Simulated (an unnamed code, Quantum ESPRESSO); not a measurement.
# 1T-NiSe2, layer by layer, part 4 of 9

Aim: screening, gap and ionisation potential of 1T-NiSe2 against the number of layers.

Quantum ESPRESSO 7.5; plane-wave DFT, PBEsol, GBRV ultrasoft pseudopotentials; geometry by the unnamed code with PAW datasets.

So far. Step 7 (Bands along a path, 1 layer: no field): Along this path the valence top lies at Γ and the conduction bottom between Γ and M.

### Step 9. Relaxation with the unnamed code, 2 layers

Level of this step: plane-wave DFT, PBE-D3(BJ), unnamed-code PAW (unnamed code).

System of this step: 1T-NiSe2, 2 layers, AA stacking. The cell holds 6 atoms: 4 Se and 2 Ni. Its edges and angles: a = 3.550 Å, b = 3.550 Å, c = 24.783 Å, α = 90.0°, β = 90.0°, γ = 120.0°. It derives from NiSe2. Vacuum lies along c.

Contents of input.yaml:

```yaml
crystal:
  lattice:
    - [3.55, 0.0, 0.0]
    - [-1.775, 3.0743901834, 0.0]
    - [0.0, 0.0, 24.7829680644]
  atoms:
    - { symbol: Se, position: [0.6666666667, 0.3333333333, 0.3429774827] }
    - { symbol: Ni, position: [0.0, 0.0, 0.3881997504] }
    - { symbol: Se, position: [0.3333333333, 0.6666666667, 0.4334220181] }
    - { symbol: Se, position: [0.6666666667, 0.3333333333, 0.5665779819] }
    - { symbol: Ni, position: [0.0, 0.0, 0.6118002496] }
    - { symbol: Se, position: [0.3333333333, 0.6666666667, 0.6570225173] }
kpoints:
  mp_grid: { grid: [12, 12, 1] }
hamiltonian:
  xc: pbe
  dispersion: d3bj
scf:
  occupations: { method: fermi_dirac, width: 0.05 }
  convergence: { dr2_threshold: 1.0e-08 }
efield:
  axis: 3
  dipole_correction: true
  ramp_position: 0.97
  ramp_width: 0.04
relax:
  f_tol: 0.01
  cell: { fix: [c, alpha, beta] }
output:
  write_potential: true
  write_density: true
  volumetric_format: npy
```

Command:

```bash
dft run input.yaml --threads 4 --pin off --max-ram 16384MiB --backend cpu --events-out ev --progress --plain --runs-dir out
```

Numbers of over 12 decimals in the logs are rounded to 6 here.

The log of the run:

```text
[...]
Crystal: 6 atoms, lattice volume = 270.483 Å³
Basis set: ecut = 420 eV, 5201 PW (Γ), exchange–correlation on 48×48×360 points (8 copies of the dense FFT grid, shifted against one another)
Bands: 60, of which v1, the nominal top of the filled ones, is band 50 counted from 1 (49 counted from 0)
Symmetry: 6 space group operations
k-points: 19 of 144 (time reversal used)
[...]
SCF iter   1: F=—  HF=-33558.853119 eV  |F-HF|=—  |Δ(HF+E_count)|=         —  Δρ=4.62e-3  dr2=5.20e-2  ethr=1.77e-3  p=0.000 e·Å  D=3.51e-5 V/Å  ΔV_dip=-0.00 eV  dr2_dipole=5.75e-8  V_vac-E_F(+/−)=4.83/4.83 eV  ⟨swp⟩=8.7  Hψ=4782  notcnv=0  defer=12
[...]
SCF iter   9: F=-33558.846575 eV  HF=-33558.846575 eV  |F-HF|=3.98e-9  |Δ(HF+E_count)|=   2.19e-9  Δρ=9.38e-7  dr2=1.58e-9  ethr=1.00e-11  p=0.000 e·Å  D=1.14e-6 V/Å  ΔV_dip=-0.00 eV  dr2_dipole=5.94e-13  V_vac-E_F(+/−)=4.78/4.78 eV  ⟨swp⟩=9.1  Hψ=7693  notcnv=0
SCF 1 converged in 9 iterations: F = -33558.846575 eV  dr2 = 1.58e-9
[...]
relax step   1: F+E_penalty+E_count = -33558.84657496 eV  Δ(F+E_penalty+E_count) = +0.000e0 eV  max|allowed force component| = 1.310e0 eV/Å  Δτ_max = 0.0000 Å  P = +1.956 GPa  Ω = 270.483 Å³  fix = [c, alpha, beta]  reactions: c +2.606 GPa  (9 SCF iters, accepted)
Crystal: 6 atoms, lattice volume = 262.775 Å³
Basis set: ecut = 420 eV, 5141 PW (Γ), exchange–correlation on 48×48×360 points (8 copies of the dense FFT grid, shifted against one another)
[...]
SCF iter   9: F=-33559.192453 eV  HF=-33559.192453 eV  |F-HF|=3.79e-8  |Δ(HF+E_count)|=   1.83e-8  Δρ=1.10e-6  dr2=3.12e-9  ethr=1.00e-11  p=0.000 e·Å  D=1.23e-5 V/Å  ΔV_dip=-0.00 eV  dr2_dipole=2.07e-10  V_vac-E_F(+/−)=4.97/4.97 eV  ⟨swp⟩=8.0  Hψ=7937  notcnv=0
SCF 2 converged in 9 iterations: F = -33559.192453 eV  dr2 = 3.12e-9
[...]
relax step   2: F+E_penalty+E_count = -33559.19245276 eV  Δ(F+E_penalty+E_count) = -3.459e-1 eV  max|allowed force component| = 2.302e-1 eV/Å  Δτ_max = 0.1944 Å  P = -0.088 GPa  Ω = 262.775 Å³  energy of the carried Pulay correction = +4.857e-4 eV  fix = [c, alpha, beta]  reactions: c -0.654 GPa  (9 SCF iters, accepted)
Crystal: 6 atoms, lattice volume = 262.292 Å³
[...]
SCF iter   9: F=-33559.290687 eV  HF=-33559.290686 eV  |F-HF|=7.40e-8  |Δ(HF+E_count)|=   1.81e-7  Δρ=2.19e-6  dr2=7.65e-9  ethr=1.00e-11  p=-0.000 e·Å  D=-7.55e-6 V/Å  ΔV_dip=0.00 eV  dr2_dipole=2.27e-10  V_vac-E_F(+/−)=5.04/5.04 eV  ⟨swp⟩=9.1  Hψ=7836  notcnv=0
SCF 3 converged in 9 iterations: F = -33559.290687 eV  dr2 = 7.65e-9
relax step   3: F+E_penalty+E_count = -33559.29068651 eV  Δ(F+E_penalty+E_count) = -9.823e-2 eV  max|allowed force component| = 1.604e-1 eV/Å  Δτ_max = 0.1947 Å  P = -0.151 GPa  Ω = 262.292 Å³  energy of the carried Pulay correction = +5.166e-4 eV  fix = [c, alpha, beta]  reactions: c -0.724 GPa  (9 SCF iters, accepted)
[...]
relax step   4: F+E_penalty+E_count = -33559.31272806 eV  Δ(F+E_penalty+E_count) = -2.204e-2 eV  max|allowed force component| = 5.384e-2 eV/Å  Δτ_max = 0.0819 Å  P = -0.277 GPa  Ω = 266.806 Å³  energy of the carried Pulay correction = +2.300e-4 eV  fix = [c, alpha, beta]  reactions: c -0.434 GPa  (9 SCF iters, accepted)
[...]
relax step   5: F+E_penalty+E_count = -33559.27516419 eV  Δ(F+E_penalty+E_count) = +3.756e-2 eV  max|allowed force component| = 3.960e-1 eV/Å  Δτ_max = 0.1725 Å  P = +0.435 GPa  Ω = 264.839 Å³  energy of the carried Pulay correction = +3.543e-4 eV  fix = [c, alpha, beta]  (9 SCF iters, rejected (line search))
[...]
relax step   6: F+E_penalty+E_count = -33559.32156517 eV  Δ(F+E_penalty+E_count) = -8.837e-3 eV  max|allowed force component| = 6.045e-2 eV/Å  Δτ_max = 0.0731 Å  P = +0.150 GPa  Ω = 266.571 Å³  energy of the carried Pulay correction = +2.448e-4 eV  fix = [c, alpha, beta]  reactions: c +0.122 GPa  (9 SCF iters, accepted)
[...]
relax step   7: F+E_penalty+E_count = -33559.32219128 eV  Δ(F+E_penalty+E_count) = -6.261e-4 eV  max|allowed force component| = 3.234e-3 eV/Å  Δτ_max = 0.0065 Å  P = +0.004 GPa  Ω = 266.943 Å³  energy of the carried Pulay correction = +2.214e-4 eV  fix = [c, alpha, beta]  reactions: c -0.010 GPa  (6 SCF iters, accepted)
[...]
SCF iter   5: F=-33559.321986 eV  HF=-33559.321986 eV  |F-HF|=2.86e-8  |Δ(HF+E_count)|=   2.52e-9  Δρ=3.14e-7  dr2=3.52e-10  ethr=1.00e-11  p=0.000 e·Å  D=1.33e-5 V/Å  ΔV_dip=-0.00 eV  dr2_dipole=1.53e-13  V_vac-E_F(+/−)=5.06/5.06 eV  ⟨swp⟩=11.1  Hψ=8783  notcnv=0
SCF 8 converged in 5 iterations: F = -33559.321986 eV  dr2 = 3.52e-10
relax step   8: F+E_penalty+E_count = -33559.32198612 eV  Δ(F+E_penalty+E_count) = +2.052e-4 eV  max|allowed force component| = 3.182e-3 eV/Å  Δτ_max = 0.0000 Å  P = +0.004 GPa  Ω = 266.943 Å³  fix = [c, alpha, beta]  reactions: c -0.011 GPa  stress off target by 1.08e-2 GPa on what of the cell is left free  SCF on the basis re-selected at this cell (its energy is not comparable with the rows above)  (5 SCF iters)
[...]
WARN: The output density's exchange-correlation potential varies sharply where the density is thin. Do not read a vacuum level from v_tot or v_xc, or from such a field of the output density. On a cell that repeats whose density bears no net charge and no dipole along the vacuum's axis use v_es (v_loc + v_h of the components); under efield.dipole_correction with no amplitude use v_es + v_field, which holds any externa [...]
SCF converged after 5 iterations
Free energy (F): -33559.321986 eV
[...]
Internal energy: -33559.298454 eV  (E = F + TS)
E sigma→0 (E₀):  -33559.310220 eV
Entropy (-TS):   -0.023532 eV (-3.922 meV/atom)
Fermi energy:    1.777163 eV
Dipole field:    D = 0.000013 V/Å  (p = 0.000019 e·Å, saw-weighted, corrected)
Work function:   Φ+ = 5.0646 eV   Φ− = 5.0649 eV
[...]
--- Forces (eV/Å), atoms counted from 1 ---
  atom   1  Se     0.00000000     0.00000000     0.00318171
  atom   2  Ni     0.00000000    -0.00000000    -0.00271126
  atom   3  Se     0.00000000     0.00000000    -0.00075579
  atom   4  Se     0.00000000    -0.00000000     0.00075112
  atom   5  Ni     0.00000000     0.00000000     0.00271214
  atom   6  Se     0.00000000    -0.00000000    -0.00317793
  max |Σ_I F_I| component: 1.65e-8 eV/Å
--- Stress (GPa, compression-positive) ---
        0.010761       0.000000       0.000000
        0.000000       0.010761      -0.000000
        0.000000      -0.000000      -0.010699
  P = ⅓ Tr σ = 0.0036 GPa (0.036 kbar)
--- Band table (eV; the first three rows and the last of 19) ---
  k-point 0: bands = [... 46 lower, 1.4231, 1.7841, 1.7841, 2.4959, 3.1095, 3.1095, 3.4683, 3.4683, ... 6 higher]
  k-point 1: bands = [... 46 lower, 1.3020, 1.3913, 1.6936, 2.5043, 2.8877, 3.0447, 3.1112, 3.4564, ... 6 higher]
  k-point 2: bands = [... 46 lower, 0.9878, 1.0806, 1.4046, 1.6337, 2.3212, 2.9202, 3.1005, 3.4443, ... 6 higher]
  k-point 18: bands = [... 46 lower, 0.0130, 0.0130, 0.2503, 0.2503, 1.8247, 1.8247, 3.0925, 3.0925, ... 6 higher]
--- Relaxed structure (7 steps of the walk, 6 accepted, 1 SCFs on fresh bases) ---
[...]
cell:  # Å, volume = 266.9427 Å³
    - [3.526688, 0.0, 0]
    - [-1.763344, 3.054202, 0]
    - [0, 0, 24.7829680644]
  atoms:
    - { symbol: Se, position: [0.666667, 0.333333, 0.353054] }
    - { symbol: Ni, position: [8.053910233031576e-18, 0, 0.403787] }
    - { symbol: Se, position: [0.333333, 0.666667, 0.452979] }
    - { symbol: Se, position: [0.666667, 0.333333, 0.547021] }
    - { symbol: Ni, position: [-8.053910639726016e-18, 0, 0.596213] }
    - { symbol: Se, position: [0.333333, 0.666667, 0.646946] }
```

Run time: 66 s. Hardware: 4 threads of Arm Neoverse V1, shared host; peak memory 0.77 GiB.

Step by step:

| step | energy less that of the first step (eV) | largest force component (eV/Å) | pressure (GPa) | volume (Å³) |
| --- | --- | --- | --- | --- |
| 1 | 0.0000 | 1.3102 | 1.96 | 270.48 |
| 2 | -0.3459 | 0.2302 | -0.09 | 262.78 |
| 3 | -0.4441 | 0.1604 | -0.15 | 262.29 |
| 4 | -0.4662 | 0.0538 | -0.28 | 266.81 |
| 5 | -0.4286 | 0.3960 | 0.43 | 264.84 |
| 6 | -0.4750 | 0.0604 | 0.15 | 266.57 |
| 7 | -0.4756 | 0.0032 | 0.00 | 266.94 |
| 8* | -0.4754 | 0.0032 | 0.00 | 266.94 |

Relaxation steps marked * repeat the geometry before them on a plane-wave basis chosen anew for their cell, so energy and pressure can jump there. Relaxation step 5 was tried and not accepted.

Forces are held to the 6 operations that the run works with; a distortion that breaks them can't arise in this run.

| cell as run | before | after | change |
| --- | --- | --- | --- |
| a (Å) | 3.550 | 3.527 | -0.7 % |
| b (Å) | 3.550 | 3.527 | -0.7 % |

The atoms that moved most (Å, along periodic axes as changes of fractional coordinates times the final cell, across vacuum about the mean position):

| atom | dx | dy | dz | length |
| --- | --- | --- | --- | --- |
| Se3 | 0.000 | 0.000 | 0.485 | 0.485 |
| Se4 | 0.000 | 0.000 | -0.485 | 0.485 |
| Ni5 | 0.000 | 0.000 | -0.386 | 0.386 |
| Ni2 | 0.000 | 0.000 | 0.386 | 0.386 |
| Se6 | 0.000 | 0.000 | -0.250 | 0.250 |
| Se1 | 0.000 | 0.000 | 0.250 | 0.250 |

Final coordinates:

```xyz
6
Lattice="3.5267 0.0000 0.0000 -1.7633 3.0542 0.0000 0.0000 0.0000 24.7830" Properties=species:S:1:pos:R:3
Se    1.7633    1.0181    8.7497
Ni    0.0000    0.0000   10.0070
Se    0.0000    2.0361   11.2262
Se    1.7633    1.0181   13.5568
Ni    0.0000    0.0000   14.7759
Se    0.0000    2.0361   16.0332
```

This step gave:

```
free energy                     : -33559.3220 eV
energy at zero smearing         : -33559.3102 eV
smearing term TS                : 0.02353 eV
Fermi energy                    : 1.777 eV
work function of the upper face : 5.065 eV
work function of the lower face : 5.065 eV
dipole along the normal         : 1.89e-5 e·Å
```

### Step 10. Ground state, 2 layers: no field

Level of this step: plane-wave DFT, PBEsol, GBRV ultrasoft pseudopotentials (Quantum ESPRESSO 7.5).

Contents of n2.f0.in:

```
&control
  prefix = 'n2.f0'
  outdir = './out'
  pseudo_dir = './pseudo'
  calculation = 'scf'
  tprnfor = .true.
  tefield = .true.
  dipfield = .true.
/
&system
  ibrav = 0
  nat = 6
  ntyp = 2
  ecutwfc = 40
  ecutrho = 200
  occupations = 'smearing'
  smearing = 'fd'
  degauss = 0.004
  edir = 3
  emaxpos = 0.97
  eopreg = 0.04
  eamp = 0.0
  nbnd = 34
/
&electrons
  conv_thr = 1e-09
  mixing_beta = 0.4
  electron_maxstep = 120
  mixing_mode = 'plain'
/
ATOMIC_SPECIES
  Se  78.9710  se_pbesol_v1.uspp.F.UPF
  Ni  58.6934  ni_pbesol_v1.4.uspp.F.UPF
CELL_PARAMETERS angstrom
  3.52668815107426 0.00000000000000 -0.00000000000000
  -1.76334407553713 3.05420153005588 0.00000000000000
  -0.00000000000000 0.00000000000000 24.78296806440000
ATOMIC_POSITIONS crystal
  Se  0.666666666667 0.333333333333 0.353054224979
  Ni  0.000000000000 -0.000000000000 0.403786761684
  Se  0.333333333333 0.666666666667 0.452978795583
  Se  0.666666666667 0.333333333333 0.547021216853
  Ni  -0.000000000000 0.000000000000 0.596213237529
  Se  0.333333333333 0.666666666667 0.646945763372
K_POINTS automatic
  12 12 1 0 0 0
```

Command:

```bash
OMP_NUM_THREADS=1 mpirun -n 4 pw.x -nk 4 -in n2.f0.in > n2.f0.out
```

The log of the run:

```text
[banner, memory and clock lines left out]
Program PWSCF v.7.5 starts
[...]
number of electrons       =        60.00
     number of Kohn-Sham states=           34
     kinetic-energy cutoff     =      40.0000  Ry
     charge density cutoff     =     200.0000  Ry
[...]
number of k points=    74  Fermi-Dirac smearing, width (Ry)=  0.0040
[...]
Dense  grid:    85681 G-vectors     FFT dimensions: (  30,  30, 216)
[...]
negative rho (up, down):  1.336E-03 0.000E+00
[...]
Starting wfcs are   42 randomized atomic wfcs
[...]
negative rho (up, down):  1.670E-05 0.000E+00
[...]
estimated scf accuracy    <      93.28454591 Ry
[...]
negative rho (up, down):  2.537E-05 0.000E+00
[...]
estimated scf accuracy    <      94.03821539 Ry
[...]
negative rho (up, down):  3.634E-05 0.000E+00
[...]
estimated scf accuracy    <      23.79172335 Ry
[...]
negative rho (up, down):  4.766E-05 0.000E+00
[...]
estimated scf accuracy    <      18.12552524 Ry
[...]
negative rho (up, down):  1.520E-04 0.000E+00
[...]
estimated scf accuracy    <      45.72340544 Ry
[...]
negative rho (up, down):  1.219E-03 0.000E+00
[...]
estimated scf accuracy    <       0.44699245 Ry
[...]
negative rho (up, down):  2.733E-03 0.000E+00
[...]
estimated scf accuracy    <       0.47733426 Ry
[...]
negative rho (up, down):  3.550E-03 0.000E+00
[...]
estimated scf accuracy    <       0.41888151 Ry
[...]
negative rho (up, down):  6.744E-03 0.000E+00
[...]
estimated scf accuracy    <       0.41640979 Ry
[...]
negative rho (up, down):  2.081E-02 0.000E+00
[...]
estimated scf accuracy    <       0.82747385 Ry
[...]
negative rho (up, down):  6.268E-01 0.000E+00
[...]
estimated scf accuracy    <       7.34378666 Ry
[...]
negative rho (up, down):  1.249E-02 0.000E+00
[...]
estimated scf accuracy    <      29.52393055 Ry
[...]
negative rho (up, down):  7.307E-01 0.000E+00
[...]
estimated scf accuracy    <      15.41724725 Ry
[...]
negative rho (up, down):  3.661E-02 0.000E+00
[...]
estimated scf accuracy    <      34.96612618 Ry
[...]
negative rho (up, down):  1.802E-04 0.000E+00
[...]
estimated scf accuracy    <      18.94195066 Ry
[...]
negative rho (up, down):  2.723E-04 0.000E+00
[...]
estimated scf accuracy    <       8.13107374 Ry
[...]
negative rho (up, down):  8.530E-04 0.000E+00
[...]
estimated scf accuracy    <       0.72347839 Ry
[...]
negative rho (up, down):  1.885E-03 0.000E+00
[...]
estimated scf accuracy    <       8.93645370 Ry
[...]
negative rho (up, down):  2.606E-03 0.000E+00
[...]
estimated scf accuracy    <       8.06786816 Ry
[...]
negative rho (up, down):  2.567E-03 0.000E+00
[...]
estimated scf accuracy    <       1.31962239 Ry
[...]
negative rho (up, down):  2.641E-03 0.000E+00
[...]
estimated scf accuracy    <       0.45254622 Ry
[...]
negative rho (up, down):  2.320E-03 0.000E+00
[...]
estimated scf accuracy    <       0.02325543 Ry
[...]
negative rho (up, down):  2.718E-03 0.000E+00
[...]
estimated scf accuracy    <       0.03401046 Ry
[...]
negative rho (up, down):  1.701E-03 0.000E+00
[...]
estimated scf accuracy    <       0.02292347 Ry
[...]
negative rho (up, down):  1.557E-03 0.000E+00
[...]
estimated scf accuracy    <       0.00607231 Ry
[...]
negative rho (up, down):  1.468E-03 0.000E+00
[...]
estimated scf accuracy    <       0.00324492 Ry
[...]
negative rho (up, down):  1.400E-03 0.000E+00
[...]
estimated scf accuracy    <       0.00203146 Ry
[...]
negative rho (up, down):  1.358E-03 0.000E+00
[...]
estimated scf accuracy    <       0.00002503 Ry
[...]
negative rho (up, down):  1.374E-03 0.000E+00
[...]
estimated scf accuracy    <       0.00001490 Ry
[...]
negative rho (up, down):  1.363E-03 0.000E+00
[...]
estimated scf accuracy    <       0.00000114 Ry
[...]
negative rho (up, down):  1.364E-03 0.000E+00
[...]
estimated scf accuracy    <       0.00000015 Ry
[...]
negative rho (up, down):  1.369E-03 0.000E+00
[...]
estimated scf accuracy    <       0.00000004 Ry
[...]
negative rho (up, down):  1.370E-03 0.000E+00
[...]
Total length         44.9597 bohr
[...]
estimated scf accuracy    <       0.00000002 Ry
[...]
negative rho (up, down):  1.370E-03 0.000E+00
[...]
Computed dipole along edir(3) :
        Dipole                0.0002 Ry au,          0.0004 Debye
        Dipole field          0.0000 Ry au,
        Potential amp.       -0.0001 Ry
        Total length         44.9597 bohr
[...]
the Fermi energy is     0.7963 ev
!    total energy              =    -859.50726160 Ry
     estimated scf accuracy    <          8.2E-10 Ry
     smearing contrib. (-TS)   =      -0.00211750 Ry
     internal energy E=F+TS    =    -859.50514410 Ry
[...]
one-electron contribution =   -4421.02547923 Ry
     hartree contribution      =    2217.66631749 Ry
     xc contribution           =    -187.94350868 Ry
     ewald contribution        =    1531.79752633 Ry
     electric field correction =       0.00000000 Ry
     convergence has been achieved in  34 iterations
     negative rho (up, down):  1.370E-03 0.000E+00
[...]
Total force =     0.021004     Total SCF correction =     0.000130
[...]
```

Numbers from this step:

* free energy: -11694.1920 eV
* energy at zero smearing: -11694.1776 eV
* Fermi energy: 0.7963 eV
* dipole along the normal: 8.33e-5 e·Å
* valence top, on the run's zero: 1.542 eV
* conduction bottom, on the run's zero: 0.7356 eV

By band count these two levels touch or overlap: there is no gap, and they are no band edges.

### Step 11. Electrostatic potential, 2 layers

Contents of n2.f0.pot.in:

```
&inputpp
  prefix = 'n2.f0'
  outdir = './out'
  filplot = 'n2.f0.pot.dat'
  plot_num = 11
/
```

Command:

```bash
OMP_NUM_THREADS=1 mpirun -n 4 pp.x -in n2.f0.pot.in > n2.f0.pot.out
```

Read from the output:

```
work function of the upper face                                       : 5.131 eV
slope of the potential above                                          : 8.70e-5 eV/Å
upper vacuum line continued to the top atoms, over the Fermi level    : 5.131 eV
work function of the lower face                                       : 5.133 eV
slope of the potential below                                          : -7.61e-5 eV/Å
lower vacuum line continued to the bottom atoms, over the Fermi level : 5.132 eV
```

(Part 4 of 9 ends here.)

[Logs are printed without paths, hosts, clocks, repeated set-up lines and the standing remarks that a program may print on its own settings, such as how far it seeks lower states.]

[Hosts, paths, dates, database ids (printed as entryN), source tags and the programs' standing remarks are cut or masked in the printed files.]

[Maps of the electrostatic potential energy from the unnamed code leave out the sawtooth potential of an applied field or a dipole correction, so their vacuum need not be flat; planar profiles and work functions include it.]
